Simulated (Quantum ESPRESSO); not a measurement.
# Carriers in Li3SF (invented, antiperovskite type), part 4 of 5

Wanted: the gap, valleys, effective masses and constant-relaxation-time transport of Li3SF (invented, antiperovskite type).

Quantum ESPRESSO 7.5; DFT PBEsol, scalar-relativistic, plane waves, GBRV ultrasoft pseudopotentials.

So far, gap on the ground-state mesh (eV): step 2 (a first look on a coarse mesh) 2.60; step 3 (relaxing cell and atoms, occupations fixed, SCF threshold …) 3.90. The relaxed cell has a = 4.463 Å (conventional setting).

## Step 5: Bands over the whole zone

A mesh of 12×12×12 points at fixed density shows where the extrema lie and feeds the interpolation.

File nscf.in:

```
&control
  verbosity = 'high'
   calculation = 'nscf'
   prefix = 'x'
   outdir = './tmp'
   pseudo_dir = './pseudo'
/
&system
  nbnd = 22
   ibrav = 0
   nat = 5
   ntyp = 3
   ecutwfc = 45.0
   ecutrho = 270.0
   occupations = 'fixed'
/
&electrons
  diago_full_acc = .true.
  diago_thr_init = 1.0d-9
   conv_thr = 1.0d-12
   mixing_beta = 0.7
   electron_maxstep = 100
/
ATOMIC_SPECIES
 F      18.9984  F.upf
 S      32.0600  S.upf
 Li      6.9400  Li.upf
CELL_PARAMETERS angstrom
     4.463079855    0.000000000    0.000000000
     0.000000000    4.463079855    0.000000000
     0.000000000    0.000000000    4.463079855
ATOMIC_POSITIONS crystal
 F      0.000000000   0.000000000   0.000000000
 S      0.500000000   0.500000000   0.500000000
 Li     0.500000000   0.500000000   0.000000000
 Li     0.500000000   0.000000000   0.500000000
 Li     0.000000000   0.500000000   0.500000000
K_POINTS automatic
 12 12 12 0 0 0
```

The run is started by

```bash
$ OMP_NUM_THREADS=1 mpirun -n 4 pw.x -nk 4 -in nscf.in > nscf.out
```

The log of the run:

```text
[banner, memory and clock lines left out]
Program PWSCF v.7.5

     Atomic positions and unit cell read from directory:
     ./tmp/x.save/

     Message from routine setup:
     using ibrav=0 with symmetry is DISCOURAGED, use correct ibrav instead

     G-vector sticks info

     bravais-lattice index     =            0
     lattice parameter (alat)  =       8.4340  a.u.
     unit-cell volume          =     599.9300 (a.u.)^3
     number of atoms/cell      =            5
     number of atomic types    =            3
     number of electrons       =        22.00
     number of Kohn-Sham states=           22
     kinetic-energy cutoff     =      45.0000  Ry
     charge density cutoff     =     270.0000  Ry
     Exchange-correlation= SLA  PW   PSX  PSC
                           (   1   4  10   8   0   0   0)

     celldm(1)=   8.433999  celldm(2)=   0.000000  celldm(3)=   0.000000
     celldm(4)=   0.000000  celldm(5)=   0.000000  celldm(6)=   0.000000

     crystal axes: (cart. coord. in units of alat)
               a(1) = (   1.000000   0.000000   0.000000 )
               a(2) = (   0.000000   1.000000   0.000000 )
               a(3) = (   0.000000   0.000000   1.000000 )

     reciprocal axes: (cart. coord. in units 2 pi/alat)
               b(1) = (  1.000000  0.000000  0.000000 )
               b(2) = (  0.000000  1.000000  0.000000 )
               b(3) = (  0.000000  0.000000  1.000000 )

     PseudoPot. # 1 for F  read from file:
     ./pseudo/F.upf
     Pseudo is Ultrasoft, Zval =  7.0
     Using radial grid of  799 points,  4 beta functions with:
                l(1) =   0
                l(2) =   0
                l(3) =   1
                l(4) =   1
     Q(r) pseudized with  8 coefficients,  rinner =    0.950   0.950   0.950

     PseudoPot. # 2 for S  read from file:
     ./pseudo/S.upf
     Pseudo is Ultrasoft + core correction, Zval =  6.0
     Using radial grid of  907 points,  6 beta functions with:
                l(1) =   0
                l(2) =   0
                l(3) =   1
                l(4) =   1
                l(5) =   2
                l(6) =   2
     Q(r) pseudized with  8 coefficients,  rinner =    1.300   1.300   1.300
                                                       1.300   1.300

     PseudoPot. # 3 for Li read from file:
     ./pseudo/Li.upf
     Pseudo is Ultrasoft, Zval =  3.0
     Using radial grid of  751 points,  5 beta functions with:
                l(1) =   0
                l(2) =   0
                l(3) =   0
                l(4) =   1
                l(5) =   1
     Q(r) pseudized with 10 coefficients,  rinner =    1.150   1.150   1.150

     atomic species   valence    mass     pseudopotential
     F                 7.00    18.99840     F ( 1.00)
     S                 6.00    32.06000     S ( 1.00)
     Li                3.00     6.94000     Li( 1.00)

     48 Sym. Ops., with inversion, found

   Cartesian axes

     site n.     atom                  positions (alat units)
         1        F      tau(   1) = (   0.0000000   0.0000000   0.0000000  )
         2        S      tau(   2) = (   0.5000000   0.5000000   0.5000000  )
         3        Li     tau(   3) = (   0.5000000   0.5000000   0.0000000  )
         4        Li     tau(   4) = (   0.5000000   0.0000000   0.5000000  )
         5        Li     tau(   5) = (   0.0000000   0.5000000   0.5000000  )

   Crystallographic axes

     site n.     atom                  positions (cryst. coord.)
         1        F      tau(   1) = (  0.0000000  0.0000000  0.0000000  )
         2        S      tau(   2) = (  0.5000000  0.5000000  0.5000000  )
         3        Li     tau(   3) = (  0.5000000  0.5000000  0.0000000  )
         4        Li     tau(   4) = (  0.5000000  0.0000000  0.5000000  )
         5        Li     tau(   5) = (  0.0000000  0.5000000  0.5000000  )

     number of k points=    84
                       cart. coord. in units 2pi/alat
        k(    1) = (   0.0000000   0.0000000   0.0000000), wk =   0.0011574
        k(    2) = (   0.0000000   0.0000000   0.0833333), wk =   0.0069444
        k(    3) = (   0.0000000   0.0000000   0.1666667), wk =   0.0069444
        k(    4) = (   0.0000000   0.0000000   0.2500000), wk =   0.0069444
        k(    5) = (   0.0000000   0.0000000   0.3333333), wk =   0.0069444
        k(    6) = (   0.0000000   0.0000000   0.4166667), wk =   0.0069444
        [...]

                       cryst. coord.
        k(    1) = (   0.0000000   0.0000000   0.0000000), wk =   0.0011574
        k(    2) = (   0.0000000   0.0000000   0.0833333), wk =   0.0069444
        k(    3) = (   0.0000000   0.0000000   0.1666667), wk =   0.0069444
        k(    4) = (   0.0000000   0.0000000   0.2500000), wk =   0.0069444
        k(    5) = (   0.0000000   0.0000000   0.3333333), wk =   0.0069444
        k(    6) = (   0.0000000   0.0000000   0.4166667), wk =   0.0069444
        [...]

     Dense  grid:    45025 G-vectors     FFT dimensions: (  45,  45,  45)

     Smooth grid:    24405 G-vectors     FFT dimensions: (  40,  40,  40)

     Dynamical RAM for                 wfc:       1.03 MB

     Dynamical RAM for     wfc (w. buffer):       1.03 MB

     Dynamical RAM for           str. fact:       2.06 MB

     Dynamical RAM for           local pot:       0.00 MB

     Dynamical RAM for          nlocal pot:       2.47 MB

     Dynamical RAM for                qrad:       3.96 MB

     Dynamical RAM for          rho,v,vnew:       4.15 MB

     Dynamical RAM for           G-vectors:       2.76 MB

     Dynamical RAM for          h,s,v(r/c):       0.09 MB

     Dynamical RAM for          <psi|beta>:       0.02 MB

     Dynamical RAM for                 psi:       2.05 MB

     Dynamical RAM for                hpsi:       2.05 MB

     Dynamical RAM for                spsi:       2.05 MB

     Dynamical RAM for      wfcinit/wfcrot:       2.06 MB

     Dynamical RAM for           addusdens:      32.98 MB

     The potential is recalculated from file :
     ./tmp/x.save/charge-density

     Starting wfcs are   23 randomized atomic wfcs

     Band Structure Calculation
     Davidson diagonalization with overlap

     Computing kpt #:     1  of    21 on this pool

     Computing kpt #:     2  of    21 on this pool

     Computing kpt #:     3  of    21 on this pool

     Computing kpt #:     4  of    21 on this pool

     Computing kpt #:     5  of    21 on this pool

     Computing kpt #:     6  of    21 on this pool

     Computing kpt #:     7  of    21 on this pool

     Computing kpt #:     8  of    21 on this pool

     Computing kpt #:     9  of    21 on this pool

     Computing kpt #:    10  of    21 on this pool

     Computing kpt #:    11  of    21 on this pool

     Computing kpt #:    12  of    21 on this pool

     Computing kpt #:    13  of    21 on this pool

     Computing kpt #:    14  of    21 on this pool

     Computing kpt #:    15  of    21 on this pool

     Computing kpt #:    16  of    21 on this pool

     Computing kpt #:    17  of    21 on this pool

     Computing kpt #:    18  of    21 on this pool

     Computing kpt #:    19  of    21 on this pool

     Computing kpt #:    20  of    21 on this pool

     Computing kpt #:    21  of    21 on this pool

     ethr =  1.00E-09,  avg # of iterations = 50.3

     End of band structure calculation

          k = 0.0000 0.0000 0.0000 (  3071 PWs)   bands (ev):

   -43.8592 -43.8427 -43.8427 -19.1033 -10.7067  -1.8560  -1.8560  -1.8560
    -0.6394  -0.6394  -0.6394   3.4432   7.2851   7.2851   9.6103   9.6103
     9.6103  10.2877  10.2877  10.2877  10.8604  10.8604

          k = 0.0000 0.0000 0.0833 (  3026 PWs)   bands (ev):

   -43.8589 -43.8430 -43.8427 -19.1031 -10.7106  -1.8519  -1.8387  -1.8387
    -0.6726  -0.6500  -0.6500   3.5437   7.2488   7.3080   9.2172   9.2172
     9.6476  10.1273  10.1273  10.3121  10.6950  11.5374

          k = 0.0000 0.0000 0.1667 (  3042 PWs)   bands (ev):

   -43.8582 -43.8437 -43.8427 -19.1024 -10.7212  -1.8402  -1.7894  -1.7894
    -0.7600  -0.6812  -0.6812   3.8296   7.1430   7.3758   8.5537   8.5537
     9.7323  10.0630  10.0630  10.3097  10.3812  12.6364

          k = 0.0000 0.0000 0.2500 (  3054 PWs)   bands (ev):

   -43.8570 -43.8447 -43.8427 -19.1014 -10.7355  -1.8222  -1.7154  -1.7154
    -0.8731  -0.7305  -0.7305   4.2620   6.9698   7.4843   7.9745   7.9745
     9.7959   9.8652  10.0227  10.0227  10.4821  13.7307

     [... levels at further points cut ...]
          k =-0.5000-0.5000-0.5000 (  3112 PWs)   bands (ev):

   -43.8479 -43.8479 -43.8479 -19.0920 -10.8730  -1.2442  -1.2442  -1.2442
    -1.1441  -1.1441  -1.1441   4.7468   4.7468   4.7468   9.4705   9.4705
    10.0744  10.5556  10.5556  10.5556  11.3035  14.8462

     highest occupied, lowest unoccupied level (ev):    -0.4545    3.4432

     XML data file, pseudopotentials, collected wavefunctions
```

Elapsed: 15 s, on 4 MPI ranks of Intel Xeon Platinum 8559C (Emerald Rapids), shared host; peak memory 0.09 GiB.

This step gave:

```
gap on the band mesh : 3.898 eV
```

## Step 6: Bands along a path

Eigenvalues along a path through the zone show the dispersion between the points of the mesh.

A path through the symmetry points, for the eye.

bands.in, as its differences from nscf.in of step 5:

```diff
@@ -2,3 +2,3 @@
   verbosity = 'high'
-   calculation = 'nscf'
+   calculation = 'bands'
    prefix = 'x'
@@ -37,3 +37,12 @@
  Li     0.000000000   0.500000000   0.500000000
-K_POINTS automatic
- 12 12 12 0 0 0
+K_POINTS crystal
+ 50
+   0.000000000  0.000000000  0.000000000 1
+   0.000000000  0.062500000  0.000000000 1
+   0.000000000  0.125000000  0.000000000 1
+   0.000000000  0.187500000  0.000000000 1
+   0.000000000  0.250000000  0.000000000 1
+   0.000000000  0.312500000  0.000000000 1
+   0.000000000  0.375000000  0.000000000 1
+   0.000000000  0.437500000  0.000000000 1
+      [... 42 more points cut here ...]
```

The run is started by

```bash
$ OMP_NUM_THREADS=1 mpirun -n 4 pw.x -nk 4 -in bands.in > bands.out
```

The log of the run:

```text
[banner, memory and clock lines left out]
Program PWSCF v.7.5

     Atomic positions and unit cell read from directory:
     ./tmp/x.save/

     Message from routine setup:
     using ibrav=0 with symmetry is DISCOURAGED, use correct ibrav instead

     G-vector sticks info

     bravais-lattice index     =            0
     lattice parameter (alat)  =       8.4340  a.u.
     unit-cell volume          =     599.9300 (a.u.)^3
     number of atoms/cell      =            5
     number of atomic types    =            3
     number of electrons       =        22.00
     number of Kohn-Sham states=           22
     kinetic-energy cutoff     =      45.0000  Ry
     charge density cutoff     =     270.0000  Ry
     Exchange-correlation= SLA  PW   PSX  PSC
                           (   1   4  10   8   0   0   0)

     celldm(1)=   8.433999  celldm(2)=   0.000000  celldm(3)=   0.000000
     celldm(4)=   0.000000  celldm(5)=   0.000000  celldm(6)=   0.000000

     crystal axes: (cart. coord. in units of alat)
               a(1) = (   1.000000   0.000000   0.000000 )
               a(2) = (   0.000000   1.000000   0.000000 )
               a(3) = (   0.000000   0.000000   1.000000 )

     reciprocal axes: (cart. coord. in units 2 pi/alat)
               b(1) = (  1.000000  0.000000  0.000000 )
               b(2) = (  0.000000  1.000000  0.000000 )
               b(3) = (  0.000000  0.000000  1.000000 )

     PseudoPot. # 1 for F  read from file:
     ./pseudo/F.upf
     Pseudo is Ultrasoft, Zval =  7.0
     Using radial grid of  799 points,  4 beta functions with:
                l(1) =   0
                l(2) =   0
                l(3) =   1
                l(4) =   1
     Q(r) pseudized with  8 coefficients,  rinner =    0.950   0.950   0.950

     PseudoPot. # 2 for S  read from file:
     ./pseudo/S.upf
     Pseudo is Ultrasoft + core correction, Zval =  6.0
     Using radial grid of  907 points,  6 beta functions with:
                l(1) =   0
                l(2) =   0
                l(3) =   1
                l(4) =   1
                l(5) =   2
                l(6) =   2
     Q(r) pseudized with  8 coefficients,  rinner =    1.300   1.300   1.300
                                                       1.300   1.300

     PseudoPot. # 3 for Li read from file:
     ./pseudo/Li.upf
     Pseudo is Ultrasoft, Zval =  3.0
     Using radial grid of  751 points,  5 beta functions with:
                l(1) =   0
                l(2) =   0
                l(3) =   0
                l(4) =   1
                l(5) =   1
     Q(r) pseudized with 10 coefficients,  rinner =    1.150   1.150   1.150

     atomic species   valence    mass     pseudopotential
     F                 7.00    18.99840     F ( 1.00)
     S                 6.00    32.06000     S ( 1.00)
     Li                3.00     6.94000     Li( 1.00)

     48 Sym. Ops., with inversion, found

   Cartesian axes

     site n.     atom                  positions (alat units)
         1        F      tau(   1) = (   0.0000000   0.0000000   0.0000000  )
         2        S      tau(   2) = (   0.5000000   0.5000000   0.5000000  )
         3        Li     tau(   3) = (   0.5000000   0.5000000   0.0000000  )
         4        Li     tau(   4) = (   0.5000000   0.0000000   0.5000000  )
         5        Li     tau(   5) = (   0.0000000   0.5000000   0.5000000  )

   Crystallographic axes

     site n.     atom                  positions (cryst. coord.)
         1        F      tau(   1) = (  0.0000000  0.0000000  0.0000000  )
         2        S      tau(   2) = (  0.5000000  0.5000000  0.5000000  )
         3        Li     tau(   3) = (  0.5000000  0.5000000  0.0000000  )
         4        Li     tau(   4) = (  0.5000000  0.0000000  0.5000000  )
         5        Li     tau(   5) = (  0.0000000  0.5000000  0.5000000  )

     number of k points=    50
                       cart. coord. in units 2pi/alat
        k(    1) = (   0.0000000   0.0000000   0.0000000), wk =   0.0400000
        k(    2) = (   0.0000000   0.0625000   0.0000000), wk =   0.0400000
        k(    3) = (   0.0000000   0.1250000   0.0000000), wk =   0.0400000
        k(    4) = (   0.0000000   0.1875000   0.0000000), wk =   0.0400000
        k(    5) = (   0.0000000   0.2500000   0.0000000), wk =   0.0400000
        k(    6) = (   0.0000000   0.3125000   0.0000000), wk =   0.0400000
        [...]

                       cryst. coord.
        k(    1) = (   0.0000000   0.0000000   0.0000000), wk =   0.0400000
        k(    2) = (   0.0000000   0.0625000   0.0000000), wk =   0.0400000
        k(    3) = (   0.0000000   0.1250000   0.0000000), wk =   0.0400000
        k(    4) = (   0.0000000   0.1875000   0.0000000), wk =   0.0400000
        k(    5) = (   0.0000000   0.2500000   0.0000000), wk =   0.0400000
        k(    6) = (   0.0000000   0.3125000   0.0000000), wk =   0.0400000
        [...]

     Dense  grid:    45025 G-vectors     FFT dimensions: (  45,  45,  45)

     Smooth grid:    24405 G-vectors     FFT dimensions: (  40,  40,  40)

     Dynamical RAM for                 wfc:       1.03 MB

     Dynamical RAM for     wfc (w. buffer):       1.03 MB

     Dynamical RAM for           str. fact:       2.06 MB

     Dynamical RAM for           local pot:       0.00 MB

     Dynamical RAM for          nlocal pot:       2.47 MB

     Dynamical RAM for                qrad:       3.96 MB

     Dynamical RAM for          rho,v,vnew:       4.15 MB

     Dynamical RAM for           G-vectors:       2.76 MB

     Dynamical RAM for          h,s,v(r/c):       0.09 MB

     Dynamical RAM for          <psi|beta>:       0.02 MB

     Dynamical RAM for                 psi:       2.05 MB

     Dynamical RAM for                hpsi:       2.05 MB

     Dynamical RAM for                spsi:       2.05 MB

     Dynamical RAM for      wfcinit/wfcrot:       2.06 MB

     Dynamical RAM for           addusdens:      32.98 MB

     The potential is recalculated from file :
     ./tmp/x.save/charge-density

     Starting wfcs are   23 randomized atomic wfcs

     Band Structure Calculation
     Davidson diagonalization with overlap

     Computing kpt #:     1  of    13 on this pool

     Computing kpt #:     2  of    13 on this pool

     Computing kpt #:     3  of    13 on this pool

     Computing kpt #:     4  of    13 on this pool

     Computing kpt #:     5  of    13 on this pool

     Computing kpt #:     6  of    13 on this pool

     Computing kpt #:     7  of    13 on this pool

     Computing kpt #:     8  of    13 on this pool

     Computing kpt #:     9  of    13 on this pool

     Computing kpt #:    10  of    13 on this pool

     Computing kpt #:    11  of    13 on this pool

     Computing kpt #:    12  of    13 on this pool

     Computing kpt #:    13  of    13 on this pool

     ethr =  1.00E-09,  avg # of iterations = 50.5

     End of band structure calculation

          k = 0.0000 0.0000 0.0000 (  3071 PWs)   bands (ev):

   -43.8592 -43.8427 -43.8427 -19.1033 -10.7067  -1.8560  -1.8560  -1.8560
    -0.6394  -0.6394  -0.6394   3.4432   7.2851   7.2851   9.6103   9.6103
     9.6103  10.2877  10.2877  10.2877  10.8604  10.8604

          k = 0.0000 0.0625 0.0000 (  3030 PWs)   bands (ev):

   -43.8590 -43.8429 -43.8427 -19.1032 -10.7089  -1.8537  -1.8462  -1.8462
    -0.6584  -0.6454  -0.6454   3.5000   7.2646   7.2980   9.3698   9.3698
     9.6319  10.1591  10.1591  10.3015  10.7643  11.2990

          k = 0.0000 0.1250 0.0000 (  3030 PWs)   bands (ev):

   -43.8586 -43.8433 -43.8427 -19.1028 -10.7152  -1.8470  -1.8178  -1.8178
    -0.7112  -0.6631  -0.6631   3.6655   7.2042   7.3364   8.8838   8.8838
     9.6877  10.0883  10.0883  10.3416  10.5183  12.0644

          k = 0.0000 0.1875 0.0000 (  3050 PWs)   bands (ev):

   -43.8579 -43.8439 -43.8427 -19.1022 -10.7245  -1.8362  -1.7728  -1.7728
    -0.7871  -0.6920  -0.6920   3.9258   7.1062   7.3994   8.3970   8.3970
     9.7533  10.0522  10.0522  10.1994  10.4042  12.9354

     [... levels at further points cut ...]
          k = 0.5000 0.5000 0.0000 (  3048 PWs)   bands (ev):

   -43.8481 -43.8479 -43.8479 -19.0958 -10.8151  -1.9667  -1.9667  -1.3822
    -0.8227  -0.4545  -0.4545   3.6861   7.1046   7.1046   7.4868   7.4868
     7.5886   9.3216  10.4233  12.9269  12.9269  13.7485

     XML data file, pseudopotentials, collected wavefunctions
```

Wall time 11 s (4 MPI ranks); peak memory 0.09 GiB.

The electronic bands at the labelled points (eV, zero at the Fermi or highest occupied level of the dense run; v1 is the highest filled band, c1 the lowest empty one):

| point | v4 | v3 | v2 | v1 | c1 | c2 | c3 | c4 |
| --- | --- | --- | --- | --- | --- | --- | --- | --- |
| Γ | -1.40 | -0.18 | -0.18 | -0.18 | 3.90 | 7.74 | 7.74 | 10.06 |
| halfway | -1.26 | -0.42 | -0.28 | -0.28 | 4.72 | 7.42 | 7.94 | 8.43 |
| X | -1.07 | -0.63 | -0.41 | -0.41 | 6.32 | 6.40 | 7.64 | 7.64 |
| halfway | -1.00 | -0.39 | -0.25 | -0.22 | 5.02 | 6.81 | 7.59 | 7.60 |
| M | -0.93 | -0.37 | 0.00 | 0.00 | 4.14 | 7.56 | 7.56 | 7.94 |
| halfway | -1.15 | -0.50 | -0.32 | -0.11 | 5.04 | 6.65 | 7.65 | 8.41 |
| Γ | -1.40 | -0.18 | -0.18 | -0.18 | 3.90 | 7.74 | 7.74 | 10.06 |
| halfway | -1.25 | -0.32 | -0.27 | -0.27 | 5.25 | 6.44 | 6.44 | 7.79 |
| R | -0.79 | -0.69 | -0.69 | -0.69 | 5.20 | 5.20 | 5.20 | 9.93 |
| halfway | -0.93 | -0.55 | -0.22 | -0.14 | 5.12 | 5.80 | 6.42 | 8.09 |
| X | -1.07 | -0.63 | -0.41 | -0.41 | 6.32 | 6.40 | 7.64 | 7.64 |
| jump to R | -0.79 | -0.69 | -0.69 | -0.69 | 5.20 | 5.20 | 5.20 | 9.93 |
| halfway | -0.86 | -0.54 | -0.20 | -0.20 | 4.64 | 5.87 | 5.87 | 8.74 |
| M | -0.93 | -0.37 | 0.00 | 0.00 | 4.14 | 7.56 | 7.56 | 7.94 |

On this path the gap is indirect, 3.90 eV, with the valence top at M and the conduction bottom at Γ. The least direct gap is 4.08 eV.

(Part 4 of 5 ends here.)

[Launcher and loader lines and one remark on files are left out of these logs.]

[Logs are printed without paths, hosts, clocks, repeated set-up lines and the standing remarks that a program may print on its own settings, such as how far it seeks lower states.]

[Hosts, paths, dates, database ids (printed as entryN), source tags and the programs' standing remarks are cut or masked in the printed files.]
